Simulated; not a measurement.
# Simulated STM of Rh(111)-(2x2)-Fe surface alloy, part 3 of 4

Wanted: filled- and empty-state images of Rh(111)-(2x2)-Fe surface alloy.

Plane-wave DFT, PBE, built-in PAW (the session's first sound run).

So far, work function, upper face (eV): step 2 (relaxing the slab) 5.05; step 3 (band densities for the images) 5.05.

## Step 4: Another functional: hamiltonian.xc = "rpbe"

This step: plane-wave DFT, RPBE, built-in PAW; Tersoff-Hamann images, but for the change named below.

The geometry is kept and the functional is RPBE; other changes against the main runs: but for the change named below files.

Input file input.yaml:

```yaml
crystal:
  lattice:
    - [5.374011537, 0.0, 0.0]
    - [2.6870057685, 4.6540305113, 0.0]
    - [0.0, 0.0, 23.8817930688]
  atoms:
    - { symbol: Rh, position: [0.0, 0.0, 0.3559196739] }
    - { symbol: Rh, position: [0.0, 0.5, 0.3559196739] }
    - { symbol: Rh, position: [0.5, 0.0, 0.3559196739] }
    - { symbol: Rh, position: [0.5, 0.5, 0.3559196739] }
    - { symbol: Rh, position: [0.1666666667, 0.1666666667, 0.4477859343] }
    - { symbol: Rh, position: [0.1666666667, 0.6666666667, 0.4477859343] }
    - { symbol: Rh, position: [0.6666666667, 0.1666666667, 0.4477859343] }
    - { symbol: Rh, position: [0.6666666667, 0.6666666667, 0.4477859343] }
    - { symbol: Rh, position: [0.33410336, 0.33410336, 0.5402962245] }
    - { symbol: Rh, position: [0.33410336, 0.8317932799, 0.5402962245] }
    - { symbol: Rh, position: [0.8317932799, 0.33410336, 0.5402962245] }
    - { symbol: Rh, position: [0.8333333333, 0.8333333333, 0.5400361669] }
    - { symbol: Rh, position: [-0.0007084216, -0.0007084216, 0.6313859291] }
    - { symbol: Rh, position: [-0.0007084216, 0.5014168431, 0.6313859291] }
    - { symbol: Rh, position: [0.5014168431, -0.0007084216, 0.6313859291] }
    - { symbol: Fe, position: [0.5, 0.5, 0.6298465585], spin: 3.0 }
magnetization:
  spin_polarized: true
kpoints:
  mp_grid: { grid: [12, 12, 1] }
hamiltonian:
  xc: rpbe
scf:
  occupations: { method: fermi_dirac, width: 0.05 }
  convergence: { dr2_threshold: 1.0e-09 }
  n_extra_bands: 31
efield:
  axis: 3
  dipole_correction: true
  ramp_position: 0.97
  ramp_width: 0.06
output:
  band_densities: [{ e_range: [-0.4, 0] }, { e_range: [0, 0.4] }]
  write_potential: true
  write_density: true
  volumetric_format: npy
```

On the command line:

```console
$ dft run input.yaml --threads 4 --pin off --max-ram 12288MiB --backend cpu --events-out ev --progress --plain --runs-dir out
```

Numbers of over 12 decimals in the logs are rounded to 6 here.

The program printed:

```text
[...]
Crystal: 16 atoms, lattice volume = 597.303 Å³
Basis set: ecut = 420 eV, 11581 PW (Γ)
Bands: 167, of which v1, the nominal top of the filled ones, is band 136 counted from 1 (135 counted from 0)
Symmetry: 6 space group operations
k-points: 19 of 144 (time reversal used)
[...]
Starting moments: Σ|m| = 3 μB on 1 of 16 sites
[...]
SCF iter   1: F=—  HF=-100641.159691 eV  |F-HF|=—  |Δ(HF+E_count)|=         —  Δρ=3.23e-2 (↑3.17e-2 ↓3.23e-2)  dr2=2.85e1  dr2_m=2.27e-1  M=3.250 μB ∫|m|=3.728 μB  β_m=1.00  ethr=3.10e-3  p=-0.000 e·Å  D=-3.39e-7 V/Å  ΔV_dip=0.00 eV  dr2_dipole=1.70e0  V_vac-E_F(+/−)=5.78/5.78 eV  ⟨swp⟩=8.0  Hψ=27081  notcnv=0  defer=85
[...]
SCF iter  21: F=-100635.350690 eV  HF=-100635.350690 eV  |F-HF|=5.82e-11  |Δ(HF+E_count)|=  8.73e-11  Δρ=1.59e-7 (↑1.36e-7 ↓1.59e-7)  dr2=4.26e-10  dr2_m=5.52e-11  M=3.339 μB ∫|m|=5.352 μB  ethr=1.00e-12  p=0.018 e·Å  D=5.46e-3 V/Å  ΔV_dip=-0.13 eV  dr2_dipole=4.75e-11  V_vac-E_F(+/−)=4.86/4.99 eV  ⟨swp⟩=12.2  Hψ=22073  notcnv=0
SCF 1 converged in 21 iterations: F = -100635.350690 eV  dr2 = 4.26e-10
[...]
SCF converged after 21 iterations
Magnetization: 3.3393 μB (137.1697 up, 133.8303 down)
Absolute magnetization: 5.3505 μB (∫|ρ↑−ρ↓|, with the PAW one-centre terms)
[...]
Per-site moments (μB) at R_I (Å): [(-0.092669, 1.108390), (-0.092669, 1.108390), (-0.092669, 1.108390), (-0.179169, 1.108390), (-0.135855, 1.108390), (-0.067782, 1.108390), (-0.067782, 1.108390), (-0.067782, 1.108390), (0.087837, 1.088108), (0.087837, 1.088108), (0.087837, 1.088108), (0.040633, 1.102665), (0.230264, 1.102665), (0.230264, 1.102665), (0.230264, 1.102665), (3.176089, 1.088108)]
Free energy (F): -100635.350690 eV
[...]
Internal energy: -100635.146831 eV  (E = F + TS)
E sigma→0 (E₀):  -100635.248760 eV
Entropy (-TS):   -0.203859 eV (-12.741 meV/atom)
Fermi energy:    5.016293 eV
Dipole field:    D = 0.005452 V/Å  (p = 0.017995 e·Å, saw-weighted, corrected)
Work function:   Φ+ = 4.8642 eV   Φ− = 4.9944 eV
[...]
--- Band table (eV; the first three rows and the last of 38) ---
  k-point 0 ↑: bands = [... 132 lower, 5.2913, 5.3772, 5.3772, 5.3977, 5.4818, 5.4818, 5.6424, 5.6502, ... 27 higher]
  k-point 1 ↑: bands = [... 132 lower, 5.2687, 5.2949, 5.3653, 5.3677, 5.4715, 5.4770, 5.5162, 5.5184, ... 27 higher]
  k-point 2 ↑: bands = [... 132 lower, 5.1164, 5.1358, 5.1986, 5.2751, 5.3479, 5.3522, 5.4013, 5.4494, ... 27 higher]
  k-point 18 ↓: bands = [... 132 lower, 4.8494, 4.8747, 4.8998, 4.9852, 5.0317, 5.0550, 5.2288, 5.2408, ... 27 higher]
--- Band densities, each state counted as filled ---
  window                                       electrons  max residual (eV)  cut levels
  e_range: [-0.4, 0]                 4.916667 + 4.972222             3.2e-6           0
  e_range: [0, 0.4]                  5.840278 + 5.743056             3.7e-6           0
```

Run time: 5.2 min. Hardware: 4 threads of Arm Neoverse V1, shared host; peak memory 4.7 GiB.

Numbers from this step:

```yaml
energy_at_zero_smearing: -100635.2488 eV
total_moment: 3.339 μB
work_function_upper_face: 4.864 eV
work_function_lower_face: 4.994 eV
dipole_along_the_normal: 0.01800 e·Å
decay_constant_at_minus_0p4_v: 1.178 Å⁻¹
decay_constant_at_plus_0p4_v: 1.128 Å⁻¹
step_between_the_vacuum_levels: -0.1302 eV
```

Tip height over the top atom over a1 and a2. Constant current at the density 2.267e-04 e/Å^3, sample bias -0.4 V.

Values in Å, 12 rows by 16 columns, each cell a mean:
```
3.09 3.07 3.04 3.01 2.98 2.98 3.01 3.04 3.07 3.09 3.09 3.09 3.08 3.08 3.09 3.10
3.08 3.07 3.04 3.00 2.97 2.95 2.96 2.99 3.03 3.06 3.08 3.08 3.08 3.08 3.08 3.09
3.07 3.05 3.02 2.98 2.94 2.91 2.90 2.91 2.95 2.99 3.03 3.06 3.07 3.08 3.09 3.08
3.07 3.05 3.01 2.97 2.92 2.87 2.85 2.84 2.88 2.92 2.97 3.02 3.05 3.08 3.09 3.09
3.09 3.06 3.02 2.97 2.91 2.86 2.81 2.78 2.79 2.83 2.89 2.95 3.00 3.05 3.08 3.10
3.09 3.07 3.04 2.99 2.93 2.87 2.81 2.77 2.75 2.78 2.83 2.89 2.96 3.01 3.06 3.08
3.06 3.06 3.04 3.01 2.96 2.91 2.85 2.80 2.77 2.78 2.80 2.85 2.90 2.96 3.00 3.04
3.02 3.03 3.02 3.00 2.98 2.94 2.90 2.87 2.83 2.82 2.83 2.86 2.89 2.93 2.97 3.00
2.99 2.99 2.99 2.99 2.98 2.98 2.97 2.95 2.93 2.91 2.91 2.92 2.94 2.96 2.97 2.98
3.00 2.99 2.98 2.98 2.99 3.00 3.01 3.01 3.00 2.98 2.97 2.97 2.99 3.00 3.01 3.01
3.05 3.02 3.00 2.98 2.99 3.01 3.04 3.06 3.06 3.06 3.04 3.04 3.04 3.05 3.06 3.06
3.08 3.06 3.02 3.00 2.99 3.01 3.04 3.07 3.09 3.09 3.08 3.07 3.07 3.07 3.08 3.09
```
Columns: a1 from 0 to 0.944; rows upwards: a2 from 0 to 0.944.

Tip height over the top atom over a1 and a2. Constant current at the density 2.053e-04 e/Å^3, sample bias -0.4 V, tip polarisation 0.4 along the up spin.

Ten even steps from '0' (2.76 Å) to '9' (3.09 Å):
```
999877789999998999
998876678899998899
988766566788998889
887765445677888888
887654333456788999
987653222235678999
987653211123567899
998753210012357899
998764210001246789
999865321001235689
898876432111234678
788776543222234567
777777665433345667
777777776655556677
777677788776667788
887777889887777889
998777899998888899
998777789999988999
```
Columns: a1 from 0 to 0.944; rows upwards: a2 from 0 to 0.944.

Tip height over the top atom over a1 and a2. Constant current at the density 2.485e-04 e/Å^3, sample bias +0.4 V.

Values in Å, 12 rows by 16 columns, each cell a mean:
```
3.08 3.08 3.07 3.04 3.02 3.02 3.04 3.07 3.08 3.08 3.05 3.02 2.99 2.99 3.01 3.05
3.04 3.05 3.05 3.02 3.00 2.98 2.99 3.02 3.04 3.05 3.04 3.01 2.99 2.97 2.98 3.01
3.00 3.01 3.00 2.98 2.96 2.93 2.92 2.93 2.96 2.99 3.00 3.00 2.99 2.98 2.98 2.99
3.02 3.00 2.98 2.96 2.92 2.89 2.87 2.87 2.89 2.93 2.96 2.98 3.00 3.01 3.02 3.02
3.07 3.05 3.01 2.97 2.92 2.86 2.82 2.80 2.81 2.85 2.89 2.94 2.99 3.03 3.06 3.07
3.10 3.08 3.05 3.00 2.94 2.88 2.83 2.79 2.77 2.80 2.85 2.90 2.96 3.02 3.06 3.09
3.09 3.09 3.07 3.03 2.98 2.93 2.87 2.83 2.79 2.80 2.82 2.87 2.92 2.98 3.03 3.07
3.06 3.06 3.06 3.04 3.01 2.97 2.93 2.89 2.85 2.84 2.85 2.88 2.92 2.96 3.00 3.03
3.03 3.03 3.03 3.02 3.02 3.01 3.00 2.97 2.94 2.92 2.91 2.92 2.95 2.98 3.00 3.02
3.04 3.02 3.01 3.01 3.02 3.04 3.04 3.03 3.01 2.98 2.96 2.96 2.98 3.01 3.04 3.04
3.08 3.06 3.03 3.02 3.03 3.05 3.07 3.08 3.07 3.05 3.02 3.00 3.00 3.03 3.06 3.08
3.10 3.09 3.06 3.03 3.03 3.04 3.07 3.09 3.10 3.08 3.04 3.01 3.00 3.02 3.06 3.09
```
Columns: a1 from 0 to 0.944; rows upwards: a2 from 0 to 0.944.

Tip height over the top atom over a1 and a2. Constant current at the density 2.357e-04 e/Å^3, sample bias +0.4 V, tip polarisation 0.4 along the up spin.

Ten even steps from '_' (2.78 Å) to '@' (3.10 Å):
```
@@@@@@%%##**##%%@@@@@@@@%%######%%@@
@@@@%%%%##****##%%%%@@@@%%##****##%%
%%%%%%##**++++++**##%%%%%%##******##
######****++====++****########****##
####****++==------==++****##########
%%##****==--::::::::--==****##%%%%%%
@@%%##**==--::......::--==**##%%@@@@
@@@@%%**++--::..____..::--++**%%@@@@
@@@@%%##**==::..______..::==**##%%@@
@@@@@@%%**++--::..____..::--++**%%@@
%%@@%%%%##++==--::......::--==++##%%
##%%%%####**++==--::::::::--==++**##
##########****++++==------==++++****
##********######****++====++****####
####******####%%%%##**********##%%%%
%%%%##****##%%%%@@%%%%##****##%%%%@@
@@@@%%##**##%%@@@@@@@@%%######%%@@@@
@@@@%%########%%@@@@@@@@%%####%%@@@@
```
Columns: a1 from 0 to 0.944; rows upwards: a2 from 0 to 0.944.

Site moment by atom:

```tsv
atom	site moment (μB)
Rh1	-0.09
Rh2	-0.09
Rh3	-0.09
Rh4	-0.18
Rh5	-0.14
Rh6	-0.07
Rh7	-0.07
Rh8	-0.07
Rh9	0.09
Rh10	0.09
Rh11	0.09
Rh12	0.04
Rh13	0.23
Rh14	0.23
Rh15	0.23
Fe16	3.18
```

The work function comes to 4.86 eV, -0.18 eV from the first level.

## Step 5: Another functional: hamiltonian.xc = "r2scan"

This step: plane-wave DFT, r2SCAN, built-in PAW; Tersoff-Hamann images, but for the change named below.

The geometry is kept and the functional is r2SCAN; other changes against the main runs: but for the change named below files and cutoff 420 → 500.

Edit input.yaml of step 4 so:

```diff
@@ -27,3 +27,3 @@
 hamiltonian:
-  xc: rpbe
+  xc: r2scan
 scf:
```

The program printed:

```text
[...]
Crystal: 16 atoms, lattice volume = 597.303 Å³
Basis set: ecut = 500 eV, 15123 PW (Γ), exchange–correlation on 160×160×720 points (64 copies of the dense FFT grid, shifted against one another)
Bands: 167, of which v1, the nominal top of the filled ones, is band 136 counted from 1 (135 counted from 0)
Symmetry: 6 space group operations
k-points: 19 of 144 (time reversal used)
[...]
Starting moments: Σ|m| = 3 μB on 1 of 16 sites
[...]
SCF iter   1: F=—  HF=-100712.510043 eV  |F-HF|=—  |Δ(HF+E_count)|=         —  Δρ=3.15e-2 (↑3.06e-2 ↓3.15e-2)  dr2=2.52e1  dr2_τ=1.53e-1  dr2_m=4.82e-1  M=3.478 μB ∫|m|=3.930 μB  β_m=1.00  ethr=3.10e-3  p=0.000 e·Å  D=6.68e-7 V/Å  ΔV_dip=-0.00 eV  dr2_dipole=1.42e0  V_vac-E_F(+/−)=6.09/6.09 eV  ⟨swp⟩=8.2  Hψ=27536  notcnv=0  defer=71
[...]
SCF iter  31: F=-100708.353334 eV  HF=-100708.353334 eV  |F-HF|=3.20e-10  |Δ(HF+E_count)|=  1.02e-10  Δρ=9.78e-8 (↑5.58e-8 ↓9.78e-8)  dr2=4.92e-10  dr2_τ=1.90e-12  dr2_m=1.07e-11  M=2.996 μB ∫|m|=11.085 μB  ethr=1.00e-12  p=0.020 e·Å  D=5.92e-3 V/Å  ΔV_dip=-0.14 eV  dr2_dipole=5.54e-13  V_vac-E_F(+/−)=4.98/5.12 eV  ⟨swp⟩=5.0  Hψ=16432  notcnv=0
SCF 1 converged in 31 iterations: F = -100708.353334 eV  dr2 = 4.92e-10
[...]
this state was not tested for a lower state beside it, because the mixer in use, unlike msr1, does not test its closes by its own steps (another_mixer; see scf.mixing.algorithm and scf.lower_state_search)
SCF converged after 31 iterations
an eigenvalue changed by more than its tolerance at an iteration that met the thresholds in force, so the SCF went on 2 times, its first undamped step at iteration 27: the last check found none over its tolerance
Magnetization: 2.9960 μB (136.9980 up, 134.0020 down)
Absolute magnetization: 11.0850 μB (∫|ρ↑−ρ↓|, with the PAW one-centre terms)
[...]
Per-site moments (μB) at R_I (Å): [(-0.562106, 1.108390), (-0.562106, 1.108390), (-0.562106, 1.108390), (-0.623107, 1.108390), (-0.329642, 1.108390), (-0.314613, 1.108390), (-0.314613, 1.108390), (-0.314613, 1.108390), (0.306088, 1.088108), (0.306088, 1.088108), (0.306088, 1.088108), (0.241119, 1.102665), (0.687275, 1.102665), (0.687275, 1.102665), (0.687275, 1.102665), (3.480949, 1.088108)]
Free energy (F): -100708.353334 eV
[...]
Internal energy: -100708.177781 eV  (E = F + TS)
E sigma→0 (E₀):  -100708.265557 eV
Entropy (-TS):   -0.175553 eV (-10.972 meV/atom)
Fermi energy:    4.838060 eV
Dipole field:    D = 0.005917 V/Å  (p = 0.019532 e·Å, saw-weighted, corrected)
Work function:   Φ+ = 4.9834 eV   Φ− = 5.1247 eV
[...]
--- Band table (eV; the first three rows and the last of 38) ---
  k-point 0 ↑: bands = [... 132 lower, 5.2625, 5.2703, 5.2703, 5.2736, 5.4316, 5.4414, 5.4414, 5.4683, ... 27 higher]
  k-point 1 ↑: bands = [... 132 lower, 5.1938, 5.2008, 5.2279, 5.2684, 5.2906, 5.3411, 5.3771, 5.3932, ... 27 higher]
  k-point 2 ↑: bands = [... 132 lower, 4.9527, 5.0226, 5.0368, 5.1003, 5.1701, 5.2662, 5.2709, 5.4485, ... 27 higher]
  k-point 18 ↓: bands = [... 132 lower, 4.5850, 4.6226, 4.6875, 4.8357, 4.8676, 4.8795, 5.0319, 5.0375, ... 27 higher]
--- Band densities, each state counted as filled ---
  window                                       electrons  max residual (eV)  cut levels
  e_range: [-0.4, 0]                 4.312500 + 4.652778             2.2e-6           0
  e_range: [0, 0.4]                  4.166667 + 4.541667             7.4e-6           0
```

It took 14 min on 4 threads; peak memory 6.8 GiB.

This step gave:

| Quantity | Value |
| --- | --- |
| energy at zero smearing | -100708.2656 eV |
| total moment | 2.996 μB |
| work function, upper face | 4.983 eV |
| work function, lower face | 5.125 eV |
| dipole along the normal | 0.01953 e·Å |
| decay constant at -0.4 V | 1.223 Å⁻¹ |
| decay constant at +0.4 V | 1.168 Å⁻¹ |
| step between the vacuum levels | -0.1413 eV |

Tip height over the top atom over a1 and a2. Constant current at the density 1.931e-04 e/Å^3, sample bias -0.4 V.

Ten even steps from '0' (2.82 Å) to '9' (3.08 Å):
```
99887667889999999999
99887666788999999999
99877655677899999999
98876554556788999999
98876543345678899999
98765433233456789999
98865432112345688999
99875431101134578999
99876431000013467899
99876532100012356789
99887543100001345788
88887653211011235678
78877654332112334567
77777665543333345566
66666666655444455666
76666677776655566777
77666677887776677788
88766678888888788888
98876678899998888999
99877677899999999999
```
Columns: a1 from 0 to 0.95; rows upwards: a2 from 0 to 0.95.

Tip height over the top atom over a1 and a2. Constant current at the density 1.806e-04 e/Å^3, sample bias -0.4 V, tip polarisation 0.4 along the up spin.

Values in Å, 12 rows by 16 columns, each cell a mean:
```
3.07 3.06 3.04 3.02 3.00 3.00 3.02 3.04 3.07 3.07 3.07 3.05 3.04 3.04 3.05 3.07
3.05 3.05 3.03 3.01 2.98 2.97 2.98 3.00 3.03 3.05 3.05 3.05 3.04 3.04 3.04 3.05
3.04 3.03 3.01 2.99 2.96 2.94 2.93 2.95 2.97 3.00 3.02 3.03 3.04 3.04 3.04 3.04
3.04 3.02 3.00 2.97 2.93 2.90 2.89 2.89 2.91 2.93 2.97 3.00 3.03 3.04 3.05 3.06
3.06 3.04 3.01 2.97 2.92 2.89 2.86 2.85 2.86 2.88 2.92 2.96 3.00 3.04 3.06 3.07
3.08 3.06 3.03 2.99 2.94 2.90 2.86 2.84 2.83 2.85 2.88 2.92 2.97 3.01 3.05 3.07
3.06 3.06 3.04 3.01 2.97 2.93 2.89 2.86 2.84 2.84 2.86 2.89 2.94 2.98 3.02 3.04
3.03 3.03 3.03 3.01 2.99 2.96 2.93 2.90 2.88 2.87 2.88 2.90 2.93 2.96 2.99 3.01
3.00 3.00 3.00 3.00 3.00 2.99 2.98 2.96 2.94 2.92 2.92 2.93 2.95 2.97 2.99 3.00
3.01 3.00 2.99 2.99 3.00 3.01 3.02 3.02 3.00 2.99 2.97 2.97 2.99 3.01 3.02 3.02
3.05 3.03 3.00 2.99 3.00 3.02 3.04 3.05 3.05 3.04 3.02 3.01 3.02 3.03 3.05 3.06
3.07 3.05 3.03 3.01 3.00 3.02 3.04 3.06 3.08 3.07 3.05 3.04 3.03 3.05 3.06 3.07
```
Columns: a1 from 0 to 0.95; rows upwards: a2 from 0 to 0.95.

Tip height over the top atom over a1 and a2. Constant current at the density 2.579e-04 e/Å^3, sample bias +0.4 V.

Ten even steps from '0' (2.81 Å) to '9' (3.08 Å):
```
99987777899999888899
99987767789999887889
88887666678888887788
88876655566788887778
87776544445677788888
87765443234456778888
88765432112345678899
98875432101234578899
99876432000023467899
99986542100012456899
99987643100001346789
99987654211011245678
88887765432222345677
78887766544333445667
77777777665444456677
77777777776655566777
88777788888776677888
98877788999887778899
99887788999988778899
99987778999998888899
```
Columns: a1 from 0 to 0.95; rows upwards: a2 from 0 to 0.95.

Tip height over the top atom over a1 and a2. Constant current at the density 2.226e-04 e/Å^3, sample bias +0.4 V, tip polarisation 0.4 along the up spin.

Ten even steps from '_' (2.83 Å) to '@' (3.07 Å):
```
@@@@@@%%##****##%%@@@@@@@@@@%%%%%%%%@@@@
@@@@@@%%##******##%%@@@@@@@@%%%%%%%%%%@@
@@@@%%%%##**++++**##%%%%@@@@%%%%%%%%%%%%
%%%%%%##**++======++**##%%%%%%%%%%%%%%%%
%%%%####**++==----==++**####%%%%%%%%%%%%
%%%%##**++==--::::::--==++**##%%%%%%%%%%
@@%%##**++==--::....::--==++**##%%@@@@@@
@@@@%%##++==--....__....--==++##%%@@@@@@
@@@@%%##**==--..________..--==**##%%@@@@
@@@@@@%%**++--::..______..::--++**%%@@@@
@@@@@@%%##++==::..________..::==++##%%@@
%%@@%%%%##**==--::....__....::--==**##%%
##%%%%####**++==--::::....::::--==++**##
##########****++====----------====++****
******************++++========++++******
##**********########****++++++****######
####********####%%%%%%####****####%%%%%%
%%%%##******##%%%%@@@@%%%%######%%%%@@@@
@@@@%%##****##%%@@@@@@@@@@%%%%%%%%@@@@@@
@@@@%%####**####%%@@@@@@@@@@%%%%%%@@@@@@
```
Columns: a1 from 0 to 0.95; rows upwards: a2 from 0 to 0.95.

Site moment by atom:

```tsv
atom	site moment (μB)
Rh1	-0.56
Rh2	-0.56
Rh3	-0.56
Rh4	-0.62
Rh5	-0.33
Rh6	-0.31
Rh7	-0.31
Rh8	-0.31
Rh9	0.31
Rh10	0.31
Rh11	0.31
Rh12	0.24
Rh13	0.69
Rh14	0.69
Rh15	0.69
Fe16	3.48
```

The work function comes to 4.98 eV, -0.06 eV from the first level.

(Continued in part 4 of 4.)

[Logs are printed without paths, hosts, clocks, repeated set-up lines and the standing remarks that a program may print on its own settings, such as how far it seeks lower states.]

[Hosts, paths, dates, database ids (printed as entryN), source tags and the programs' standing remarks are cut or masked in the printed files.]
